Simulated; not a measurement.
# F on Fe(110): change of the work function, part 3 of 5

Wanted: Δφ(θ) for F/Fe(110), starting from the longbridge site.

Plane-wave DFT, PBE, built-in PAW (the session's first sound run).

So far, work function, upper face (eV): step 2 (the clean slab) 4.73; step 3 (17 atoms, coverage 0.25 ML, cell 2x2) 5.03.

**4. Adsorbate added, k-mesh 7×7×1, coverage 0.5 ML**

System of this step: Fe8F (F/Fe(110)). The cell holds 18 atoms: 16 Fe and 2 F. Cell: a = 4.971 Å, b = 4.971 Å, c = 25.232 Å, α = 90.0°, β = 90.0°, γ = 70.5°. Vacuum lies along c.

Another coverage, to see how the dipoles act on each other as their distance changes.

Contents of input.yaml:

```yaml
crystal:
  lattice:
    - [4.058792924, -2.87, 0.0]
    - [4.058792924, 2.87, 0.0]
    - [0.0, 0.0, 25.2321103547]
  atoms:
    - { symbol: Fe, position: [0.0, 0.0, 0.3566883576], spin: 2.66 }
    - { symbol: Fe, position: [0.25, 0.25, 0.4371174787], spin: 2.4 }
    - { symbol: Fe, position: [0.0, 0.0, 0.5166129944], spin: 2.36 }
    - { symbol: Fe, position: [0.25, 0.25, 0.5945646363], spin: 2.61 }
    - { symbol: Fe, position: [0.0, 0.5, 0.3566883576], spin: 2.66 }
    - { symbol: Fe, position: [0.25, 0.75, 0.4371174787], spin: 2.4 }
    - { symbol: Fe, position: [0.0, 0.5, 0.5166129944], spin: 2.36 }
    - { symbol: Fe, position: [0.25, 0.75, 0.5945646363], spin: 2.61 }
    - { symbol: Fe, position: [0.5, 0.0, 0.3566883576], spin: 2.66 }
    - { symbol: Fe, position: [0.75, 0.25, 0.4371174787], spin: 2.4 }
    - { symbol: Fe, position: [0.5, 0.0, 0.5166129944], spin: 2.36 }
    - { symbol: Fe, position: [0.75, 0.25, 0.5945646363], spin: 2.61 }
    - { symbol: Fe, position: [0.5, 0.5, 0.3566883576], spin: 2.66 }
    - { symbol: Fe, position: [0.75, 0.75, 0.4371174787], spin: 2.4 }
    - { symbol: Fe, position: [0.5, 0.5, 0.5166129944], spin: 2.36 }
    - { symbol: Fe, position: [0.75, 0.75, 0.5945646363], spin: 2.61 }
    - { symbol: F, position: [0.0, 0.0, 0.6433116424] }
    - { symbol: F, position: [0.5, 0.5, 0.6433116424] }
magnetization:
  spin_polarized: true
kpoints:
  mp_grid: { grid: [7, 7, 1] }
hamiltonian:
  xc: pbe
scf:
  occupations: { method: fermi_dirac, width: 0.1 }
  convergence: { dr2_threshold: 1.0e-08 }
efield:
  axis: 3
  dipole_correction: true
  ramp_position: 0.97
  ramp_width: 0.06
relax:
  f_tol: 0.02
  max_steps: 60
  constraints: [{ sites: [0, 1, 4, 5, 8, 9, 12, 13] }]
output:
  bader: true
  dos: { projected: true, e_range: [-8, 4] }
  write_potential: true
  write_density: true
  volumetric_format: npy
```

The run is started by

```
$ dft run input.yaml --threads 4 --pin off --max-ram 12288MiB --backend cpu --events-out ev --progress --plain --runs-dir out
```

Numbers of over 12 decimals in the logs are rounded to 6 here.

The log of the run:

```text
[...]
Crystal: 18 atoms, lattice volume = 587.844 Å³
Basis set: ecut = 420 eV, 11493 PW (Γ), exchange–correlation on 72×72×360 points (8 copies of the dense FFT grid, shifted against one another)
Bands: 187, of which v1, the nominal top of the filled ones, is band 135 counted from 1 (134 counted from 0)
Symmetry: 8 space group operations
k-points: 16 of 49
[...]
Starting moments: Σ|m| = 40.12 μB on 16 of 18 sites
[...]
SCF iter   1: F=—  HF=-73295.747131 eV  |F-HF|=—  |Δ(HF+E_count)|=         —  Δρ=4.39e-2 (↑2.02e-2 ↓4.39e-2)  dr2=3.58e1  dr2_m=2.17e0  M=39.082 μB ∫|m|=39.483 μB  β_m=1.00  ethr=3.10e-3  p=-0.000 e·Å  D=-2.25e-6 V/Å  ΔV_dip=0.00 eV  dr2_dipole=7.55e-3  V_vac-E_F(+/−)=7.48/7.48 eV  ⟨swp⟩=9.3  Hψ=30531  notcnv=0  defer=302
[...]
SCF iter  17: F=-73298.272480 eV  HF=-73298.272480 eV  |F-HF|=3.49e-10  |Δ(HF+E_count)|=   2.15e-9  Δρ=3.70e-7 (↑1.88e-7 ↓3.70e-7)  dr2=2.63e-9  dr2_m=1.45e-10  M=40.334 μB ∫|m|=42.084 μB  ethr=1.29e-12  p=0.007 e·Å  D=2.27e-3 V/Å  ΔV_dip=-0.06 eV  dr2_dipole=4.88e-11  V_vac-E_F(+/−)=4.67/4.73 eV  ⟨swp⟩=14.2  Hψ=44018  notcnv=0
SCF 1 converged in 17 iterations: F = -73298.272480 eV  dr2 = 2.63e-9
[...]
relax step   1: F+E_penalty+E_count = -73298.27248014 eV  Δ(F+E_penalty+E_count) = +0.000e0 eV  max|allowed force component| = 2.724e0 eV/Å  Δτ_max = 0.0000 Å  (17 SCF iters, accepted)
[...]
SCF iter  15: F=-73298.640294 eV  HF=-73298.640294 eV  |F-HF|=9.17e-10  |Δ(HF+E_count)|=  8.73e-11  Δρ=3.16e-7 (↑3.16e-7 ↓1.95e-7)  dr2=1.33e-9  dr2_m=9.82e-11  M=40.583 μB ∫|m|=42.322 μB  ethr=1.00e-12  p=-0.052 e·Å  D=-1.60e-2 V/Å  ΔV_dip=0.40 eV  dr2_dipole=2.13e-10  V_vac-E_F(+/−)=5.13/4.73 eV  ⟨swp⟩=11.3  Hψ=36184  notcnv=0
SCF 2 converged in 15 iterations: F = -73298.640294 eV  dr2 = 1.33e-9
relax step   2: F+E_penalty+E_count = -73298.64029367 eV  Δ(F+E_penalty+E_count) = -3.678e-1 eV  max|allowed force component| = 1.568e0 eV/Å  Δτ_max = 0.0996 Å  (15 SCF iters, accepted)
SCF iter   1: F=—  HF=-73298.884239 eV  |F-HF|=—  |Δ(HF+E_count)|=         —  Δρ=4.14e-3 (↑4.14e-3 ↓3.48e-3)  dr2=4.96e-1  dr2_m=4.39e-2  M=40.882 μB ∫|m|=42.602 μB  β_m=1.00  ethr=2.29e-3  p=-0.052 e·Å  D=-1.60e-2 V/Å  ΔV_dip=0.40 eV  dr2_dipole=2.15e-1  V_vac-E_F(+/−)=5.18/4.78 eV  ⟨swp⟩=4.0  Hψ=15094  notcnv=0  defer=528
[...]
SCF iter  14: F=-73298.842819 eV  HF=-73298.842819 eV  |F-HF|=6.36e-9  |Δ(HF+E_count)|=  2.18e-10  Δρ=5.72e-7 (↑4.77e-7 ↓5.72e-7)  dr2=8.99e-9  dr2_m=1.59e-10  M=40.890 μB ∫|m|=42.620 μB  ethr=2.55e-12  p=-0.145 e·Å  D=-4.45e-2 V/Å  ΔV_dip=1.12 eV  dr2_dipole=1.19e-9  V_vac-E_F(+/−)=5.85/4.73 eV  ⟨swp⟩=12.6  Hψ=41863  notcnv=0
SCF 3 converged in 14 iterations: F = -73298.842819 eV  dr2 = 8.99e-9
relax step   3: F+E_penalty+E_count = -73298.84281854 eV  Δ(F+E_penalty+E_count) = -2.025e-1 eV  max|allowed force component| = 9.528e-2 eV/Å  Δτ_max = 0.1541 Å  (14 SCF iters, accepted)
[...]
relax step   4: F+E_penalty+E_count = -73298.84357076 eV  Δ(F+E_penalty+E_count) = -7.522e-4 eV  max|allowed force component| = 3.179e-2 eV/Å  Δτ_max = 0.0042 Å  (12 SCF iters, accepted)
SCF iter   1: F=—  HF=-73298.843086 eV  |F-HF|=—  |Δ(HF+E_count)|=         —  Δρ=4.61e-4 (↑3.45e-4 ↓4.61e-4)  dr2=2.63e-4  dr2_m=7.37e-4  M=40.895 μB ∫|m|=42.626 μB  β_m=1.00  ethr=7.21e-6  p=-0.148 e·Å  D=-4.55e-2 V/Å  ΔV_dip=1.15 eV  dr2_dipole=8.32e-8  V_vac-E_F(+/−)=5.88/4.73 eV  ⟨swp⟩=2.2  Hψ=10407  notcnv=0  defer=557
[...]
SCF iter  10: F=-73298.843843 eV  HF=-73298.843843 eV  |F-HF|=3.65e-9  |Δ(HF+E_count)|=   1.82e-9  Δρ=6.02e-7 (↑2.45e-7 ↓6.02e-7)  dr2=4.04e-9  dr2_m=3.53e-10  M=40.895 μB ∫|m|=42.626 μB  ethr=1.00e-12  p=-0.146 e·Å  D=-4.51e-2 V/Å  ΔV_dip=1.14 eV  dr2_dipole=3.99e-11  V_vac-E_F(+/−)=5.86/4.73 eV  ⟨swp⟩=9.2  Hψ=38037  notcnv=0
SCF 5 converged in 10 iterations: F = -73298.843843 eV  dr2 = 4.04e-9
relax step   5: F+E_penalty+E_count = -73298.84384285 eV  Δ(F+E_penalty+E_count) = -2.721e-4 eV  max|allowed force component| = 3.591e-3 eV/Å  Δτ_max = 0.0063 Å  (10 SCF iters, accepted)
[...]
SCF converged after 10 iterations
Magnetization: 40.8945 μB (155.4473 up, 114.5527 down)
Absolute magnetization: 42.6271 μB (∫|ρ↑−ρ↓|, with the PAW one-centre terms)
[...]
Per-site moments (μB) at R_I (Å): [(2.656986, 1.025266), (2.416204, 1.016074), (2.326904, 1.016271), (2.805213, 1.002586), (2.648567, 1.025266), (2.374257, 1.016271), (2.361041, 1.002586), (2.652387, 0.837543), (2.648567, 1.025266), (2.374257, 1.016271), (2.361041, 1.002586), (2.652387, 0.837543), (2.656986, 1.025266), (2.416204, 1.016074), (2.326904, 1.016271), (2.805213, 1.002586), (0.126256, 0.837543), (0.126256, 0.837543)]
Free energy (F): -73298.843843 eV
[...]
Internal energy: -73298.309530 eV  (E = F + TS)
E sigma→0 (E₀):  -73298.576686 eV
Entropy (-TS):   -0.534313 eV (-29.684 meV/atom)
Fermi energy:    2.523300 eV
Dipole field:    D = -0.045084 V/Å  (p = -0.146461 e·Å, saw-weighted, corrected)
Work function:   Φ+ = 5.8648 eV   Φ− = 4.7273 eV
[...]
--- Forces (eV/Å), atoms counted from 1 ---
  atom   1  Fe    -0.00000000     0.00000000     0.28419487
  atom   2  Fe     0.00000000    -0.00000000    -0.29094620
  atom   3  Fe    -0.00000000     0.00000000     0.00152591
  atom   4  Fe     0.00000000    -0.00000000    -0.00359061
  atom   5  Fe     0.00000000     0.00000000     0.24520918
  atom   6  Fe     0.00000000    -0.00000000    -0.23705571
  atom   7  Fe     0.00000000    -0.00000000    -0.00020010
  atom   8  Fe    -0.00000000    -0.00000000    -0.00143037
  atom   9  Fe     0.00000000     0.00000000     0.24520918
  atom  10  Fe     0.00000000    -0.00000000    -0.23705571
  atom  11  Fe     0.00000000    -0.00000000    -0.00020010
  atom  12  Fe     0.00000000    -0.00000000    -0.00143037
  atom  13  Fe    -0.00000000     0.00000000     0.28419487
  atom  14  Fe     0.00000000    -0.00000000    -0.29094620
  atom  15  Fe    -0.00000000     0.00000000     0.00152591
  atom  16  Fe     0.00000000    -0.00000000    -0.00359061
  atom  17  F      0.00000000     0.00000000     0.00228885
  atom  18  F      0.00000000     0.00000000     0.00228885
  max |Σ_I F_I| component: 8.35e-6 eV/Å
--- Band table (eV; the first three rows and the last of 32) ---
  k-point 0 ↑: bands = [... 131 lower, 1.3768, 1.3999, 1.4075, 1.4317, 1.4503, 1.4536, 1.4810, 1.5412, ... 48 higher]
  k-point 1 ↑: bands = [... 131 lower, 1.3593, 1.3783, 1.4180, 1.4447, 1.4514, 1.4579, 1.4671, 1.5338, ... 48 higher]
  k-point 2 ↑: bands = [... 131 lower, 1.3356, 1.3756, 1.3813, 1.4128, 1.4216, 1.4501, 1.4632, 1.4896, ... 48 higher]
  k-point 15 ↓: bands = [... 131 lower, 3.5970, 3.6651, 3.7288, 3.7353, 3.7576, 3.8585, 4.0340, 4.0370, ... 48 higher]
--- Relaxed structure (5 steps of the walk, 5 accepted, 0 SCFs on fresh bases) ---
  F+E_penalty+E_count = -73298.84384285 eV   max|allowed force component| = 3.591e-3 eV/Å
  atoms:
    - { symbol: Fe, position: [0.0, 0.0, 0.356688] }
    - { symbol: Fe, position: [0.25, 0.25, 0.437117] }
    - { symbol: Fe, position: [0, 0, 0.516486] }
    - { symbol: Fe, position: [0.25, 0.25, 0.594208] }
    - { symbol: Fe, position: [5.551115123125783e-17, 0.500000, 0.356688] }
    - { symbol: Fe, position: [0.250000, 0.750000, 0.437117] }
    - { symbol: Fe, position: [5.551115123125783e-17, 0.500000, 0.516463] }
    - { symbol: Fe, position: [0.250000, 0.750000, 0.596473] }
    - { symbol: Fe, position: [0.500000, 5.551115123125783e-17, 0.356688] }
    - { symbol: Fe, position: [0.750000, 0.250000, 0.437117] }
    - { symbol: Fe, position: [0.500000, 5.551115123125783e-17, 0.516463] }
    - { symbol: Fe, position: [0.750000, 0.250000, 0.596473] }
    - { symbol: Fe, position: [0.5, 0.5, 0.356688] }
    - { symbol: Fe, position: [0.75, 0.75, 0.437117] }
    - { symbol: Fe, position: [0.5, 0.5, 0.516486] }
    - { symbol: Fe, position: [0.75, 0.75, 0.594208] }
    - { symbol: F, position: [-2.462075281807419e-18, 2.462075281807419e-18, 0.653401] }
    - { symbol: F, position: [0.5, 0.5, 0.653401] }
--- Bader charges: 18 sites ---
  site symbol  charge [e]  shift [e]    m [muB]
     0     Fe     -0.0181     0.0001     2.6977
     1     Fe      0.0227     0.0001     2.3662
     2     Fe      0.0010     0.0000     2.2740
     3     Fe      0.2317     0.0001     2.8300
     4     Fe     -0.0194     0.0001     2.6895
     5     Fe      0.0122     0.0000     2.3214
     6     Fe      0.0288     0.0001     2.3176
     7     Fe      0.4315     0.0001     2.7929
     8     Fe     -0.0194     0.0001     2.6895
     9     Fe      0.0122     0.0000     2.3214
    10     Fe      0.0288     0.0001     2.3176
    11     Fe      0.4315     0.0001     2.7929
    12     Fe     -0.0181     0.0001     2.6977
    13     Fe      0.0227     0.0001     2.3662
    14     Fe      0.0010     0.0000     2.2740
    15     Fe      0.2317     0.0001     2.8300
    16      F     -0.6905     0.0001     0.1580
    17      F     -0.6905     0.0001     0.1580
  estimated error of the sums over rays = 4.6e-4 e
```

Run time: 16 min. Hardware: 4 threads of Arm Neoverse V2, shared host; peak memory 4.4 GiB.

Step by step:

```csv
step,energy less that of the first step (eV),largest force component (eV/Å)
1,0.0000,2.7237
2,-0.3678,1.5678
3,-0.5703,0.0953
4,-0.5711,0.0318
5,-0.5714,0.0036
```

Forces are held to the 8 operations that the run works with; a distortion that breaks them can't arise in this run.

The atoms that moved most (Å):

```csv
atom,dx,dy,dz,length
F18,0.000,0.000,0.255,0.255
F17,0.000,0.000,0.255,0.255
Fe12,0.000,0.000,0.048,0.048
Fe8,0.000,0.000,0.048,0.048
Fe16,0.000,0.000,-0.009,0.009
Fe4,0.000,0.000,-0.009,0.009
```

The relaxed structure:

```xyz
18
Lattice="4.0588 -2.8700 0.0000 4.0588 2.8700 0.0000 0.0000 0.0000 25.2321" Properties=species:S:1:pos:R:3
Fe    0.0000    0.0000    9.0000
Fe    2.0294    0.0000   11.0294
Fe    0.0000    0.0000   13.0320
Fe    2.0294    0.0000   14.9931
Fe    2.0294    1.4350    9.0000
Fe    4.0588    1.4350   11.0294
Fe    2.0294    1.4350   13.0314
Fe    4.0588    1.4350   15.0503
Fe    2.0294   -1.4350    9.0000
Fe    4.0588   -1.4350   11.0294
Fe    2.0294   -1.4350   13.0314
Fe    4.0588   -1.4350   15.0503
Fe    4.0588    0.0000    9.0000
Fe    6.0882    0.0000   11.0294
Fe    4.0588    0.0000   13.0320
Fe    6.0882    0.0000   14.9931
F     0.0000    0.0000   16.4867
F     4.0588    0.0000   16.4867
```

Numbers from this step:

```
energy at zero smearing        : -73298.5767 eV
total moment                   : 40.89 μB
work function, upper face      : 5.865 eV
work function, lower face      : 4.727 eV
dipole along the normal        : -0.1465 e·Å
step between the vacuum levels : 1.138 eV
```

The density of states has structure finer than the step of the table below, so its rows give means over 0.25 eV, whole bins alone (the curve runs from -8 to 1.98 eV). Peaks (eV: height): total -3.070: 37.4, -2.590: 36.2, -1.560: 46.1, -1.140: 71.1, -0.840: 43.6, 1.560: 37.6, 1.920: 37.5; up -3.370: 27.7, -3.220: 29.9, -3.070: 29.0, -2.590: 25.0, -1.620: 32.3, -1.170: 42.1, -0.990: 35.0; down -1.380: 21.5, -1.140: 30.4, -0.750: 24.9, 1.500: 30.0, 1.560: 34.4, 1.680: 33.1, 1.920: 35.9.

Table of density of states by energy, zero at the Fermi level; means over each step; values in states/eV a cell:

```csv
energy (eV),total,up,down
-7.75,0.816,0.493,0.324
-7.50,1.03,0.556,0.479
-7.25,1.15,0.632,0.522
-7.00,2.07,1.51,0.557
-6.75,4.63,3.55,1.08
-6.50,5.63,3.77,1.86
-6.25,9.40,5.04,4.36
-6.00,9.72,7.12,2.59
-5.75,11.5,5.32,6.18
-5.50,9.19,3.31,5.88
-5.25,6.11,1.43,4.68
-5.00,6.07,3.33,2.74
-4.75,6.07,4.65,1.42
-4.50,11.0,9.54,1.49
-4.25,12.6,10.6,2.04
-4.00,16.4,14.5,1.84
-3.75,14.7,11.6,3.13
-3.50,14.6,10.4,4.20
-3.25,26.1,22.4,3.79
-3.00,26.7,20.9,5.83
-2.75,24.0,18.3,5.73
-2.50,29.7,20.3,9.36
-2.25,21.9,13.8,8.06
-2.00,18.9,11.3,7.63
-1.75,26.3,19.8,6.45
-1.50,38.4,23.1,15.2
-1.25,54.4,35.1,19.4
-1.00,48.2,30.4,17.8
-0.75,35.5,16.7,18.8
-0.50,24.8,11.3,13.6
-0.25,28.7,14.9,13.8
0.00,13.3,5.71,7.56
0.25,9.92,3.39,6.53
0.50,9.73,2.77,6.97
0.75,12.4,2.77,9.59
1.00,17.3,2.18,15.1
1.25,22.1,2.87,19.2
1.50,28.4,2.77,25.7
1.75,30.9,2.92,27.9
```

Projected DOS per atom over height of the atomic layer and energy from the Fermi level. Layers: Fe4 Fe4 Fe4 Fe4 F2 from below.

Values in states/eV, 22 rows by 5 columns, each cell a mean:
```
1.94 1.87 1.91 2.16 0.15
1.35 1.29 1.24 1.76 0.14
1.00 0.70 0.65 0.98 0.10
0.74 0.46 0.45 0.60 0.08
1.28 1.02 1.05 0.85 0.09
1.89 1.65 1.67 1.28 0.11
2.74 3.39 3.14 2.18 0.21
2.62 2.46 2.50 2.81 0.28
1.48 0.89 1.04 1.86 0.23
1.91 1.31 1.34 1.32 0.16
1.63 1.52 1.54 1.34 0.17
1.44 1.70 1.61 1.57 0.24
0.79 0.82 0.84 0.81 0.23
0.77 1.01 0.96 0.67 0.17
0.39 0.67 0.73 0.40 0.18
0.20 0.24 0.28 0.18 1.00
0.15 0.19 0.22 0.31 3.05
0.10 0.16 0.13 0.48 3.39
0.06 0.13 0.10 0.36 2.18
0.05 0.12 0.11 0.18 0.67
0.02 0.07 0.10 0.06 0.08
0.01 0.05 0.07 0.03 0.03
```
Columns: height of the atomic layer (Å) from 9 to 16.5 (not evenly spaced); rows upwards: energy from the Fermi level (eV) from -7.96 to 1.95.

Projected DOS per atom, spin up over height of the atomic layer and energy from the Fermi level. Layers: Fe4 Fe4 Fe4 Fe4 F2 from below.

Ten even steps from '_' (0.01 states/eV) to '@' (2.24 states/eV), each cell a mean:
```
__________
__________
__________
__________
..::--..__
::====::__
**@@@@==__
%%****%%__
++..::**__
**----==__
++======__
++**++**__
::::::::__
::----::__
..::::..__
__________
________--
______..@@
________**
________::
__________
__________
```
Columns: height of the atomic layer (Å) from 9 to 16.5 (not evenly spaced); rows upwards: energy from the Fermi level (eV) from -7.96 to 1.95.

Projected DOS per atom, spin down over height of the atomic layer and energy from the Fermi level. Layers: Fe4 Fe4 Fe4 Fe4 F2 from below.

Ten even steps from '_' (0.00 states/eV) to '@' (2.36 states/eV), each cell a mean:
```
######%%__
++====**__
--::::--__
::......__
--....::__
++------__
++======__
::====--__
....::..__
..::::..__
........__
__....____
__________
__________
__________
________--
________@@
________++
________--
__________
__________
__________
```
Columns: height of the atomic layer (Å) from 9 to 16.5 (not evenly spaced); rows upwards: energy from the Fermi level (eV) from -7.96 to 1.95.

Site moment by atom:

```csv
atom,site moment (μB)
Fe1,2.66
Fe2,2.42
Fe3,2.33
Fe4,2.81
Fe5,2.65
Fe6,2.37
Fe7,2.36
Fe8,2.65
Fe9,2.65
Fe10,2.37
Fe11,2.36
Fe12,2.65
Fe13,2.66
Fe14,2.42
Fe15,2.33
Fe16,2.81
F17,0.13
F18,0.13
```

The relaxation took 5 steps and lowered the energy by 0.57 eV; the largest force on the free atoms ends at 0.0036 eV/Å.

The covered face has 5.86 eV, +1.14 eV against the clean one; the bare back face has moved by -0.02 eV, a measure of how thin the slab is.

**5. Adsorbate added, k-mesh 13×13×1, coverage 1 ML**

System of this step: Fe4F (F/Fe(110)). The cell holds 5 atoms: 4 Fe and 1 F. Cell: a = 2.485 Å, b = 2.485 Å, c = 25.232 Å, α = 90.0°, β = 90.0°, γ = 70.5°. Vacuum lies along c.

Another coverage, to see how the dipoles act on each other as their distance changes.

input.yaml, the sections that differ from step 4:

```yaml
crystal:
  lattice:
    - [2.029396462, -1.435, 0.0]
    - [2.029396462, 1.435, 0.0]
    - [0.0, 0.0, 25.2321103547]
  atoms:
    - { symbol: Fe, position: [0.0, 0.0, 0.3566883576], spin: 2.66 }
    - { symbol: Fe, position: [0.5, 0.5, 0.4371174787], spin: 2.4 }
    - { symbol: Fe, position: [0.0, 0.0, 0.5166129944], spin: 2.36 }
    - { symbol: Fe, position: [0.5, 0.5, 0.5945646363], spin: 2.61 }
    - { symbol: F, position: [0.0, 0.0, 0.6433116424] }
kpoints:
  mp_grid: { grid: [13, 13, 1] }
relax:
  f_tol: 0.02
  max_steps: 60
  constraints: [{ sites: [0, 1] }]
output:
  bader: true
  write_potential: true
  write_density: true
  volumetric_format: npy
# magnetization, hamiltonian, scf, efield: as in step 4
```

The log of the run:

```text
[...]
Crystal: 5 atoms, lattice volume = 146.961 Å³
Basis set: ecut = 420 eV, 2863 PW (Γ), exchange–correlation on 36×36×360 points (8 copies of the dense FFT grid, shifted against one another)
Bands: 49, of which v1, the nominal top of the filled ones, is band 36 counted from 1 (35 counted from 0)
[...]
--- Bader charges: 5 sites ---
  site symbol  charge [e]  shift [e]    m [muB]
     0     Fe     -0.0187     0.0001     2.6971
     1     Fe      0.0172     0.0001     2.3295
     2     Fe     -0.0009     0.0001     2.2584
     3     Fe      0.6425     0.0003     2.9607
     4      F     -0.6401     0.0004     0.1641
  estimated error of the sums over rays = 4.3e-4 e
[key lines of the parts left out:]
SCF converged after 10 iterations
Magnetization: 10.4099 μB (40.7049 up, 30.2951 down)
Free energy (F): -18728.770986 eV
Fermi energy:    2.205888 eV
Dipole field:    D = -0.110988 V/Å  (p = -0.090140 e·Å, saw-weighted, corrected)
Work function:   Φ+ = 7.5230 eV   Φ− = 4.7225 eV
```

The job ended after 1.8 min (4 threads; peak memory 0.83 GiB).

The steps of the relaxation:

```csv
step,energy less that of the first step (eV),largest force component (eV/Å)
1,0.0000,2.0545
2,-0.1002,1.0249
3,-0.1367,0.0447
4,-0.1367,0.0055
```

Forces are held to the 4 operations that the run works with; a distortion that breaks them can't arise in this run.

The atoms that moved most (Å):

```csv
atom,dx,dy,dz,length
F5,0.000,0.000,0.176,0.176
Fe4,0.000,0.000,0.046,0.046
Fe3,0.000,0.000,-0.007,0.007
```

The relaxed structure:

```xyz
5
Lattice="2.0294 -1.4350 0.0000 2.0294 1.4350 0.0000 0.0000 0.0000 25.2321" Properties=species:S:1:pos:R:3
Fe    0.0000    0.0000    9.0000
Fe    2.0294    0.0000   11.0294
Fe    0.0000    0.0000   13.0280
Fe    2.0294    0.0000   15.0485
F     0.0000    0.0000   16.4082
```

The relaxation took 4 steps and lowered the energy by 0.14 eV; the largest force on the free atoms ends at 0.0055 eV/Å.

The covered face has 7.52 eV, +2.79 eV against the clean one; the bare back face has moved by -0.03 eV, a measure of how thin the slab is.

**6. Work function against coverage**

This step: plane-wave DFT, PBE, built-in PAW; work function against coverage.

The runs are now put side by side.

This step gave:

```
work function of the clean face     : 4.728 eV
largest change of the work function : 2.795 eV
```

Table of work function of the covered face by coverage:

```csv
coverage (adsorbates/nm²),work function of the covered face (eV)
0.00,4.73
4.29,5.03
8.58,5.86
17.17,7.52
```

The dipole per adsorbate comes from the change of the cell's dipole. Coverage, by row:

```csv
coverage (1/nm²),coverage (ML),work function (eV),change (eV),"dipole per adsorbate, positive end outwards (debye)",mean height of the added atoms over the highest substrate atom (Å)
4.292,0.25,5.027,0.2984,-0.192,1.369
8.585,0.5,5.865,1.137,-0.358,1.436
17.17,1,7.523,2.795,-0.436,1.36
```

(Continued in part 4 of 5.)

[Logs are printed without paths, hosts, clocks, repeated set-up lines and the standing remarks that a program may print on its own settings, such as how far it seeks lower states.]

[Hosts, paths, dates, database ids (printed as entryN), source tags and the programs' standing remarks are cut or masked in the printed files.]

[Maps of the electrostatic potential energy from the program leave out the sawtooth potential of an applied field or a dipole correction, so their vacuum need not be flat; planar profiles and work functions include it.]
